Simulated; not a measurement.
## A low-energy model for MoS2 (1T sheet): bands, U and J

Aim: U, U′ and J for the Mo d shell of MoS2 (1T sheet).

Main program and level: unnamed code; non-magnetic LDA, then constrained RPA, plane waves, PAW.

**1. Starting point**

The cell holds 3 atoms: 1 Mo and 2 S. Its edges and angles: a = 3.089 Å, b = 3.089 Å, c = 29.617 Å, α = 90.0°, β = 90.0°, γ = 120.0°. Vacuum lies along c.

Coordinates:

```cif
data_structure
_symmetry_space_group_name_H-M 'P 1'
_symmetry_Int_Tables_number 1
_cell_length_a 3.0891
_cell_length_b 3.0891
_cell_length_c 29.6172
_cell_angle_alpha 90.000
_cell_angle_beta 90.000
_cell_angle_gamma 120.000
_cell_volume 244.76
loop_
_atom_site_label
_atom_site_type_symbol
_atom_site_fract_x
_atom_site_fract_y
_atom_site_fract_z
_atom_site_occupancy
Mo1 Mo 0.00000 0.00000 0.31922 1
S2 S 0.33333 0.66667 0.37326 1
S3 S 0.66667 0.33333 0.26517 1
```

The structure was relaxed with LDA. The structure was generated from a model, not taken from a measurement. The runs that relaxed it are not among those shown. The program's search for lower electronic states was switched off, so nothing shows that the state found is the lowest. The default PAW set here is soft_2. Its files were made with PBE. The Coulomb interaction is cut off across the vacuum.

**2. LDA bands and orbital weights**

This step: DFT, LDA, plane waves, PAW.

Contents of input.yaml:

```yaml
crystal:
  lattice:
    - [0.0, 2.18434469, 2.18434469]
    - [2.18434469, -2.18434469, 0.0]
    - [17.09949059, 17.09949059, -17.09949059]
  atoms:
    - { symbol: Mo, position: [0.0, 0.0, 0.3192165679] }
    - { symbol: S, position: [0.3333333333, 0.6666666667, 0.3732627497] }
    - { symbol: S, position: [0.6666666667, 0.3333333333, 0.2651703861] }
  periodic: [true, true, false]
kpoints:
  mp_grid: { grid: [12, 12, 1] }
  band_path:
    path:
      - [0.0, 0.0, 0.0]
      - [0.5, 0.0, 0.0]
      - [0.33333333, 0.33333333, 0.0]
      - [0.0, 0.0, 0.0]
    npoints: 10
hamiltonian:
  xc: lda
scf:
  occupations: { method: gaussian, width: 0.08 }
  n_extra_bands: 19
  max_iter: 150
  lower_state_search: "off"
output:
  eigenvalues: true
  forces: true
  stress: true
  fatbands: true
  write_density: true
  write_potential: true
  elf: true
  volumetric_format: npy
```

Command:

```bash
$ dft run input.yaml --threads 4 --pin off --max-ram 14745MiB --backend cpu --events-out ev --progress --plain --runs-dir out
```

Numbers of over 12 decimals in the logs are rounded to 6 here.

The program printed:

```text
scf.n_extra_bands = 19 over 13 filled bands (N_el = 26.0): the run solves 32 bands
Engine: dft, aarch64-unknown-linux-gnu
Pseudopotentials: kind: paw
Pseudopotential: Mo, paw, valence charge 14, recommended cutoff 420 eV (normal), Mo.paw
Pseudopotential: S, paw, valence charge 6, recommended cutoff 420 eV (normal), S.paw
Functional definition: SPW92
  exchange = slater_x
  correlation = pw_c
Crystal: 3 atoms, lattice volume = 244.764 Å³
Basis set: ecut = 420 eV, 4755 PW (Γ)
Bands: 32, of which v1, the nominal top of the filled ones, is band 13 counted from 1 (12 counted from 0)
Symmetry: 12 space group operations
Space group: P-3m1 (ITA 164), of the structure as read, at distance tolerance 6.3e-5 Å
k-points: 19 of 144
Non-local potential: Mo, projectors of the file, l = 0: 3, l = 1: 2, l = 2: 2, l = 3: 1
Non-local potential: S, projectors of the file, l = 0: 2, l = 1: 2, l = 2: 2
PAW form: soft (Blöchl's): semilocal exchange-correlation on the pseudo side does not see the compensation charge
PAW frozen core: Mo, regenerated for the run's functional, and the local potential with it (the file was generated under x = pbe(κ = 0.804, μ = 0.219515), c = pbe(β = 0.066725))
PAW frozen core: S, regenerated for the run's functional, and the local potential with it (the file was generated under x = pbe(κ = 0.804, μ = 0.219515), c = pbe(β = 0.066725))
PAW one-centre angular grid: Mo, 590 points (default); XC on 64 Gauss nodes
PAW one-centre angular grid: S, 110 points (default); XC on 64 Gauss nodes
Initial density: superposition of atomic densities (neutral atoms: chi_scale 0, normalization atom), corrected by the library's trained network
Initial wavefunctions: pseudopotential atomic-orbital guess
Functional: x = slater, c = lda
SCF iter   1: F=—  HF=-6583.923646 eV  |F-HF|=—  |Δ(HF+E_count)|=         —  Δρ=3.26e-3  dr2=1.70e-2  ethr=1.77e-3  ⟨swp⟩=13.1  Hψ=5503  notcnv=0  defer=170
preconditioner: auto → LDOS  [metal: Δε(μ)=0.021 eV  Ē_g=13.928 eV  σ=0.080 eV  W_gap=0.14  n_scr=16 (ndim 8)  ℏωp=10.1 eV  f_vac=0.759  D(μ)=1.90/eV (n_scr^D=10)  β→1.0]
SCF iter   2: F=—  HF=-6583.922626 eV  |F-HF|=—  |Δ(HF+E_count)|=   1.02e-3  Δρ=1.13e-3  dr2=2.26e-3  ethr=6.55e-5  ⟨swp⟩=3.6  Hψ=1293  notcnv=0  defer=238
SCF iter   3: F=—  HF=-6583.921971 eV  |F-HF|=—  |Δ(HF+E_count)|=   6.55e-4  Δρ=3.36e-4  dr2=4.29e-4  ethr=8.69e-6  ⟨swp⟩=3.5  Hψ=864  notcnv=0  defer=238
SCF iter   4: F=—  HF=-6583.921898 eV  |F-HF|=—  |Δ(HF+E_count)|=   7.29e-5  Δρ=8.17e-5  dr2=1.33e-5  ethr=1.65e-6  ⟨swp⟩=2.6  Hψ=558  notcnv=0  defer=238
SCF iter   5: F=—  HF=-6583.921865 eV  |F-HF|=—  |Δ(HF+E_count)|=   3.36e-5  Δρ=1.67e-5  dr2=3.14e-7  ethr=5.12e-8  ⟨swp⟩=3.1  Hψ=834  notcnv=0  defer=238
SCF iter   6: F=-6583.921865 eV  HF=-6583.921865 eV  |F-HF|=4.87e-8  |Δ(HF+E_count)|=   7.25e-7  Δρ=5.23e-6  dr2=7.79e-8  ethr=3.85e-10  ⟨swp⟩=33.6  Hψ=8810  notcnv=0
SCF 1 converged in 6 iterations: F = -6583.921865 eV  dr2 = 7.79e-8
  greatest PAW one-centre occupation: 0.999 electrons in one spin orbital (limit 2), on the Mo atom at site 0 (counted from 0), in its partial waves of l = 0
NSCF: frozen V_eff on 31 k-points
WARN: The output density's exchange-correlation potential varies sharply where the density is thin. Do not read a vacuum level from v_tot or v_xc, or from such a field of the output density. On a cell that repeats whose density bears no net charge and no dipole along the vacuum's axis use v_es (v_loc + v_h of the components); under efield.dipole_correction with no amplitude use v_es + v_field, which holds any externa [...]
SCF converged after 6 iterations
Free energy (F): -6583.921865 eV
Harris-Foulkes:  -6583.921865 eV  (|F-HF|=4.87e-8)
Internal energy: -6583.915835 eV  (E = F + TS)
E sigma→0 (E₀):  -6583.918850 eV
Entropy (-TS):   -0.006030 eV (-2.010 meV/atom)
Fermi energy:    -5.294685 eV
--- Per-component energies (eV) ---
  E_band       = -582.287809
  E_kinetic    = 658.984397
  E_local      = -45829.344467  (includes V_loc(G=0)·N_el)
  E_nonlocal   = 206.682235
  E_hartree    = 22472.651274
  E_xc         = -376.102171
  E_vxc        = -405.643632  (∫ρ·V_xc dr)
  E_paw        = -4226.927449  (= ΣΔE_a)
  E_vpaw       = -158.264828  (= ΣTr[D̂ρ^β])
  E_aug_tail   = 0.000026  (compensation charges beyond the density's cutoff)
  E_ewald      = 20509.361109
  E_core_change = 0.779211  (= ΣΔE_core)
  E_smearing   = -0.006030  (= −TS)
  E_closure    = -0.000000  (closes the sum)
  Σ components = -6583.921865   (vs F -6583.921865, Δ=0.00e0)
--- Forces (eV/Å), atoms counted from 1 ---
  atom   1  Mo    -0.00000000     0.00000000     0.00000000
  atom   2  S      0.02759347     0.02759347    -0.02759347
  atom   3  S     -0.02759347    -0.02759347     0.02759347
  max |Σ_I F_I| component: 6.94e-18 eV/Å
--- 2D stress c σ (N/m, compression-positive) ---
       -0.047238       0.023619      -0.023619
        0.023619      -0.047238      -0.023619
       -0.023619      -0.023619      -0.047238
  P = ½ c Tr σ = -0.0709 N/m
--- Band table (eV; the first three rows and the last of 19) ---
  k-point 0: bands = [... 9 lower, -8.5380, -6.5776, -6.1672, -6.1672, -5.2068, -5.2068, -1.8911 (-1.8911°), -1.8911 (-1.8911°), ... 15 higher]
  k-point 1: bands = [... 9 lower, -8.0990, -6.8512, -6.5311, -6.4780, -5.1137, -4.8748, -2.2934, -1.9554, ... 15 higher]
  k-point 2: bands = [... 9 lower, -8.3258, -7.5592, -6.9926, -6.5766, -4.9973, -4.4864, -2.8288, -2.0231, ... 15 higher]
  k-point 18: bands = [... 9 lower, -9.2655, -9.2504, -9.2504, -4.8795, -4.8795, -4.1710, -1.9057, -1.9057, ... 15 higher]
  ° read free of the cell's end (the report's vacuum.weakly_bound_levels)
```

Elapsed: 7.4 s, on 4 threads of Arm Neoverse V1, shared host; peak memory 0.57 GiB; 28 s of CPU time.

Electronic bands along the path, in eV, zero at the Fermi level:

| point | band 10 | band 11 | band 12 | band 13 | band 14 | band 15 | band 16 | band 17 |
| --- | --- | --- | --- | --- | --- | --- | --- | --- |
| Γ | -3.24 | -1.28 | -0.87 | -0.87 | 0.09 | 0.09 | 3.40 | 3.40 |
| halfway | -3.58 | -2.42 | -1.82 | -1.65 | 0.50 | 0.99 | 2.62 | 3.33 |
| M | -4.04 | -2.83 | -2.37 | -1.42 | 1.45 | 1.97 | 3.55 | 4.45 |
| halfway | -4.27 | -3.75 | -2.97 | -0.76 | 1.20 | 1.73 | 2.67 | 4.26 |
| K | -3.97 | -3.96 | -3.96 | 0.42 | 0.42 | 1.12 | 3.39 | 3.39 |
| halfway | -3.72 | -3.25 | -2.11 | -0.84 | 0.02 | 1.33 | 2.37 | 3.47 |
| Γ | -3.24 | -1.28 | -0.87 | -0.87 | 0.09 | 0.09 | 3.40 | 3.40 |

Of the projections kept (Mo 4d, S 3p), the largest for each band there; the rest of the weight can lie on other orbitals:

```
point     band 10     band 11     band 12     band 13     band 14     band 15     band 16     band 17
    Γ   S 3p 0.98  Mo 4d 0.57  Mo 4d 0.95  Mo 4d 0.95   S 3p 0.98   S 3p 0.98   S 3p 0.66   S 3p 0.66
    M  Mo 4d 0.53   S 3p 0.94  Mo 4d 0.64   S 3p 0.97  Mo 4d 1.00  Mo 4d 0.72   S 3p 0.54  Mo 4d 0.37
    K   S 3p 0.97   S 3p 0.58   S 3p 0.58  Mo 4d 0.62  Mo 4d 0.62  Mo 4d 0.77  Mo 4d 0.47  Mo 4d 0.47
    Γ   S 3p 0.98  Mo 4d 0.57  Mo 4d 0.95  Mo 4d 0.95   S 3p 0.98   S 3p 0.98   S 3p 0.66   S 3p 0.66
```

ELF in the ca plane at fractional y = 0.000, with atoms of Mo within 0.2 Å of it. It is the smooth field of the valence electrons, not physical close to the nuclei.

Ten even steps from '0' (0.00) to '9' (0.79), each cell a mean:
```
00000000000000000001225878832210000000000000
00000000000000000235643687435543100000000000
00000000000000013689985222368987520000000000
00000000000000025899997433589999741000000000
00000000000000025799996322489998631000000000
00000000000000002467763354347775310000000000
00000000000000000013334898633321000000000000
00000000000000000001226857832100000000000000
```
Columns run along c (16.0 Å, from fractional 0.02 to 0.56 of the cell), rows up along a (3.1 Å). Atoms in or near the plane, at fractional coordinates: Mo at (0.32, 0.00).

Electrostatic potential energy in the ca plane at fractional y = 0.000, with atoms of Mo within 0.2 Å of it. With pseudopotentials it is smooth inside the atoms' cores, unlike the true potential.

Values in eV, 5 rows by 16 columns, each cell a mean:
```
  0   0   0   0   0   0  -1  -5 -41 -42  -6  -1   0   0   0   0
  0   0   0   0   0   0  -3  -9 -15 -15  -9  -3   0   0   0   0
  0   0   0   0   0   0  -4 -12  -7  -7 -12  -4   0   0   0   0
  0   0   0   0   0   0  -2  -7 -23 -24  -7  -2   0   0   0   0
  0   0   0   0   0   0  -1  -5 -45 -46  -6  -1   0   0   0   0
```
Columns run along c (16.0 Å, from fractional 0.02 to 0.56 of the cell; values clipped at the 3rd and 97th percentile), rows up along a (3.1 Å). Atoms in or near the plane, at fractional coordinates: Mo at (0.32, 0.00).

**3. Constrained RPA: Mo d + anion p, bands v7 to c4, 6×6×1 mesh, medium accuracy**

Constrained RPA screens the interaction with every transition except those inside the target bands, which a later many-body model would treat itself.

This step: constrained RPA on LDA, plane waves, PAW.

input.yaml, the sections that differ from step 2:

```yaml
kpoints:
  mp_grid: { grid: [12, 12, 1] }
output:
  crpa:
    kmesh: [6, 6, 1]
    target_bands: [v7, c4]
    projections: [{ species: Mo, l: d, shell: 4 }, { species: S, l: p, shell: 3 }]
  local_orbitals:
    kmesh: [12, 12, 1]
    orbitals: [{ species: Mo, l: d, shell: 4 }, { species: S, l: p, shell: 3 }]
    window: { bands: [v7, c4] }
    seedname: lo
# crystal, hamiltonian, scf: as in step 2
```

The program printed:

```text
[...]
Crystal: 3 atoms, lattice volume = 244.764 Å³
Basis set: ecut = 420 eV, 4755 PW (Γ)
Bands: 32, of which v1, the nominal top of the filled ones, is band 13 counted from 1 (12 counted from 0)
[... 1 set-up line as in the run before ...]
[...]
k-points: 19 of 144
[...]
SCF iter   1: F=—  HF=-6583.923601 eV  |F-HF|=—  |Δ(HF+E_count)|=         —  Δρ=3.26e-3  dr2=1.70e-2  ethr=1.77e-3  ⟨swp⟩=13.1  Hψ=5503  notcnv=0  defer=170
[...]
SCF iter   6: F=-6583.921865 eV  HF=-6583.921865 eV  |F-HF|=4.73e-8  |Δ(HF+E_count)|=   7.24e-7  Δρ=5.18e-6  dr2=7.68e-8  ethr=3.85e-10  ⟨swp⟩=20.7  Hψ=6159  notcnv=0
SCF 1 converged in 6 iterations: F = -6583.921865 eV  dr2 = 7.68e-8
[...]
NSCF: frozen V_eff on 22 k-points
[...]
cRPA screening: q 1/36
cRPA screening: q 2/36
cRPA screening: q 6/36 (q-point 3)
cRPA screening: q 10/36 (q-point 4)
cRPA screening: q 12/36 (q-point 8)
cRPA screening: q 14/36 (q-point 9)
cRPA screening: q 18/36 (q-point 10)
cRPA screening: q 22/36 (q-point 11)
cRPA screening: q 26/36 (q-point 12)
cRPA screening: q 28/36 (q-point 15)
cRPA screening: q 30/36 (q-point 16)
cRPA screening: q 34/36 (q-point 17)
cRPA screening: q 36/36 (q-point 22)
SCF converged after 6 iterations
Free energy (F): -6583.921865 eV
[...]
Internal energy: -6583.915835 eV  (E = F + TS)
E sigma→0 (E₀):  -6583.918850 eV
Entropy (-TS):   -0.006030 eV (-2.010 meV/atom)
Fermi energy:    -5.294684 eV
[...]
--- Band table (eV; the first three rows and the last of 19) ---
  k-point 0: bands = [... 9 lower, -8.5380, -6.5776, -6.1672, -6.1672, -5.2068, -5.2068, -1.8911, -1.8911, ... 15 higher]
  k-point 1: bands = [... 9 lower, -8.0990, -6.8512, -6.5311, -6.4780, -5.1137, -4.8748, -2.2934, -1.9554, ... 15 higher]
  k-point 2: bands = [... 9 lower, -8.3258, -7.5592, -6.9926, -6.5766, -4.9973, -4.4864, -2.8288, -2.0231, ... 15 higher]
  k-point 18: bands = [... 9 lower, -9.2655, -9.2504, -9.2504, -4.8795, -4.8795, -4.1710, -1.9057, -1.9057, ... 15 higher]
  the weakly bound empty levels are not read free of the cell's end (no_gap_told)
--- cRPA (band scheme, projected local orbitals): target bands 7..17 (1-based), 11 Wannier function(s), 6×6×1 mesh, 34 bands' worth read of 39 solved, ecut_chi 136.0 eV, v(q+G=0) probe_charge, pair densities all_electron ---
  bands read: the sum over 34 bands ends inside a degenerate multiplet in 2 slots, whose members it reads at an even weight; the widest, k=14: bands 34 to 35 (counted from 1) at 1/2 each
  χ-basis size per q: N_G = 819..909
  window electrons = 14.0000, filled by tetrahedron_uncorrected; constrained ε̄⁻¹(q = 0, 0) head = 0.814285; min gauge Gram eig = 0.5701
  Kanamori averages over each shell's own Wannier functions (sites counted from 0, functions from 1):
  Each shell's averages of U are screened by what lies outside the whole window alone: parameters of one model of all the shells.
    Site 0, 4D, 5 of 5 d orbitals (Wannier functions 1, 2, 3, 4, 5; wannier90's mr 1, 2, 3, 4, 5):
      screened: U = 6.6231 eV, U' = 5.8531 eV, J = 0.3690 eV
      screened, to within: U = 2.0e-2 eV, U' = 2.0e-2 eV, J = 6.1e-4 eV
      bare: V = 13.3388 eV, V' = 12.3160 eV, J = 0.4875 eV
    Site 1, 3P, 3 of 3 p orbitals (Wannier functions 6, 7, 8; wannier90's mr 1, 2, 3):
      screened: U = 6.6971 eV, U' = 5.7492 eV, J = 0.4625 eV
      screened, to within: U = 1.7e-2 eV, U' = 1.7e-2 eV, J = 1.0e-3 eV
      bare: V = 12.5183 eV, V' = 11.0994 eV, J = 0.6838 eV
    Site 2, 3P, 3 of 3 p orbitals (Wannier functions 9, 10, 11; wannier90's mr 1, 2, 3):
      screened: U = 6.6971 eV, U' = 5.7492 eV, J = 0.4625 eV
      screened, to within: U = 1.7e-2 eV, U' = 1.7e-2 eV, J = 1.0e-3 eV
      bare: V = 12.5183 eV, V' = 11.0994 eV, J = 0.6838 eV
  Hermiticity witness max|P − P†| over intra, direct and exchange elements: 1.15e-14 eV (screened), 8.44e-17 eV (bare)
  Reality witness max|Im| over intra, direct and exchange elements: 5.71e-12 eV (screened), 1.48e-11 eV (bare)
```

Run time: 4.9 min. Hardware: 4 threads; peak memory 1.8 GiB.

This step gave:

| Item | Value |
| --- | --- |
| U | 6.623 eV |
| U prime (inter-orbital) | 5.853 eV |
| J | 0.3690 eV |
| bare V | 13.34 eV |
| bare J | 0.4875 eV |
| stated bound on U | 0.01919 eV |
| U over bare V | 0.4965 |
| electrons in the window | 14 |
| head of the constrained inverse dielectric matrix | 0.8143 |
| least eigenvalue of the projection's overlap | 0.5701 |
| target functions | 11 |
| bands in the sums | 34 |
| r.m.s. miss of the model bands | 0.004309 eV |
| width of the target bands | 11.79 eV |
| weight of the projected orbitals in the window | 0.9315 |

On the Mo d shell, screening brings the on-site interaction from 13.3 eV down to U = 6.62 eV.

Kanamori averages over each shell's functions. Crpa shells, by row:

```csv
site,element,shell,orbitals,U (eV),U' (eV),J (eV),bare V (eV),bare V' (eV),bare J (eV),bound on U (eV)
1,Mo,4D,5,6.623,5.853,0.369,13.34,12.32,0.4875,0.01919
2,S,3P,3,6.697,5.749,0.4625,12.52,11.1,0.6838,0.01687
3,S,3P,3,6.697,5.749,0.4625,12.52,11.1,0.6838,0.01687
```

Projected local orbitals of the target window. Electronic bands along the path, in eV, zero at the Fermi level; # counts the bands kept:

```
  point     #4     #5     #6     #7    #8    #9   #10   #11
      Γ  -3.24  -1.28  -0.87  -0.87  0.09  0.09  3.40  3.40
halfway  -3.58  -2.42  -1.82  -1.65  0.50  0.99  2.62  3.33
      M  -4.04  -2.83  -2.37  -1.42  1.45  1.97  3.55  4.45
halfway  -4.27  -3.75  -2.97  -0.76  1.20  1.73  2.67  4.26
      K  -3.97  -3.96  -3.96   0.42  0.42  1.12  3.39  3.39
halfway  -3.72  -3.25  -2.11  -0.84  0.02  1.33  2.37  3.47
      Γ  -3.24  -1.28  -0.87  -0.87  0.09  0.09  3.40  3.40
```

The same for Kohn-Sham, solved directly:

```csv
point,#4,#5,#6,#7,#8,#9,#10,#11
Γ,-3.24,-1.28,-0.87,-0.87,0.09,0.09,3.40,3.40
M,-4.04,-2.83,-2.37,-1.42,1.45,1.97,3.55,4.45
K,-3.97,-3.96,-3.96,0.42,0.42,1.12,3.39,3.39
Γ,-3.24,-1.28,-0.87,-0.87,0.09,0.09,3.40,3.40
```

Onsite levels, by row:

```
   orbital  level less Fermi level (eV)
   Mo1 dz2                      -0.0541
   Mo1 dxz                       -1.359
   Mo1 dyz                       -1.359
Mo1 dx2-y2                      -0.0541
   Mo1 dxy                       -1.359
     S2 pz                       -2.326
     S2 px                       -2.326
     S2 py                       -2.326
     S3 pz                       -2.326
     S3 px                       -2.326
     S3 py                       -2.326
```

Largest distinct elements between sites. Hoppings, by row:

| from | to | cell | distance (Å) | t (eV) |
| --- | --- | --- | --- | --- |
| S2 pz | Mo1 dz2 | 1 1 0 | 2.396 | -2.105 |
| S2 py | Mo1 dx2-y2 | 0 1 0 | 2.396 | -1.823 |
| S3 pz | Mo1 dxz | 1 1 0 | 2.396 | 1.101 |
| S3 px | Mo1 dz2 | 1 1 0 | 2.396 | 1.052 |
| Mo1 dyz | Mo1 dyz | -1 0 0 | 3.089 | -0.8096 |
| S3 px | S3 pz | 1 1 0 | 3.089 | 0.704 |
| S3 pz | S3 px | 1 1 0 | 3.089 | 0.524 |
| Mo1 dxy | Mo1 dz2 | 0 1 0 | 3.089 | -0.4041 |
| Mo1 dx2-y2 | Mo1 dxz | -1 -1 0 | 3.089 | -0.3499 |
| S2 px | S2 px | 0 -1 0 | 3.089 | 0.3406 |
| Mo1 dx2-y2 | Mo1 dx2-y2 | 0 -1 0 | 3.089 | -0.3397 |
| Mo1 dxy | Mo1 dyz | 1 1 0 | 3.089 | 0.3213 |

**4. Outcome**

```yaml
mo_d_anion_p: U 6.62 eV, U′ 5.85 eV, J 0.37 eV, bare V 13.3 eV
method: constrained RPA on non-magnetic LDA, 6×6×1 mesh, static; search for lower states off
```

In words: For Mo d + anion p, screening cuts the on-site interaction from 13.34 eV to 6.62 eV (50 %), while J goes only from 0.49 eV to 0.37 eV: the monopole is screened far more than the multipoles. U − 2J differs from U′ by +0.03 eV, so the Kanamori relation holds well. The parent state is non-magnetic and the interaction static (zero frequency); U depends on the window and the orbitals, so it belongs to this model alone. The bands cross the Fermi level under this constraint, which need not be the crystal's state: magnetic order, correlation or a lattice distortion may open a gap. A window that holds the anion p bands defines a model with explicit ligands; its U belongs to that model and is not the U of DFT+U.

[Paths, hosts, dates, memory and timing lines, banners, echoed tables and standing remarks are left out of the program output.]

[Logs are printed without paths, hosts, clocks, repeated set-up lines and the standing remarks that a program may print on its own settings, such as how far it seeks lower states.]

[Runs of the session that timed out or met a known fault of the program may be left out.]

[Hosts, paths, dates, database ids (printed as entryN), source tags and the programs' standing remarks are cut or masked in the printed files.]
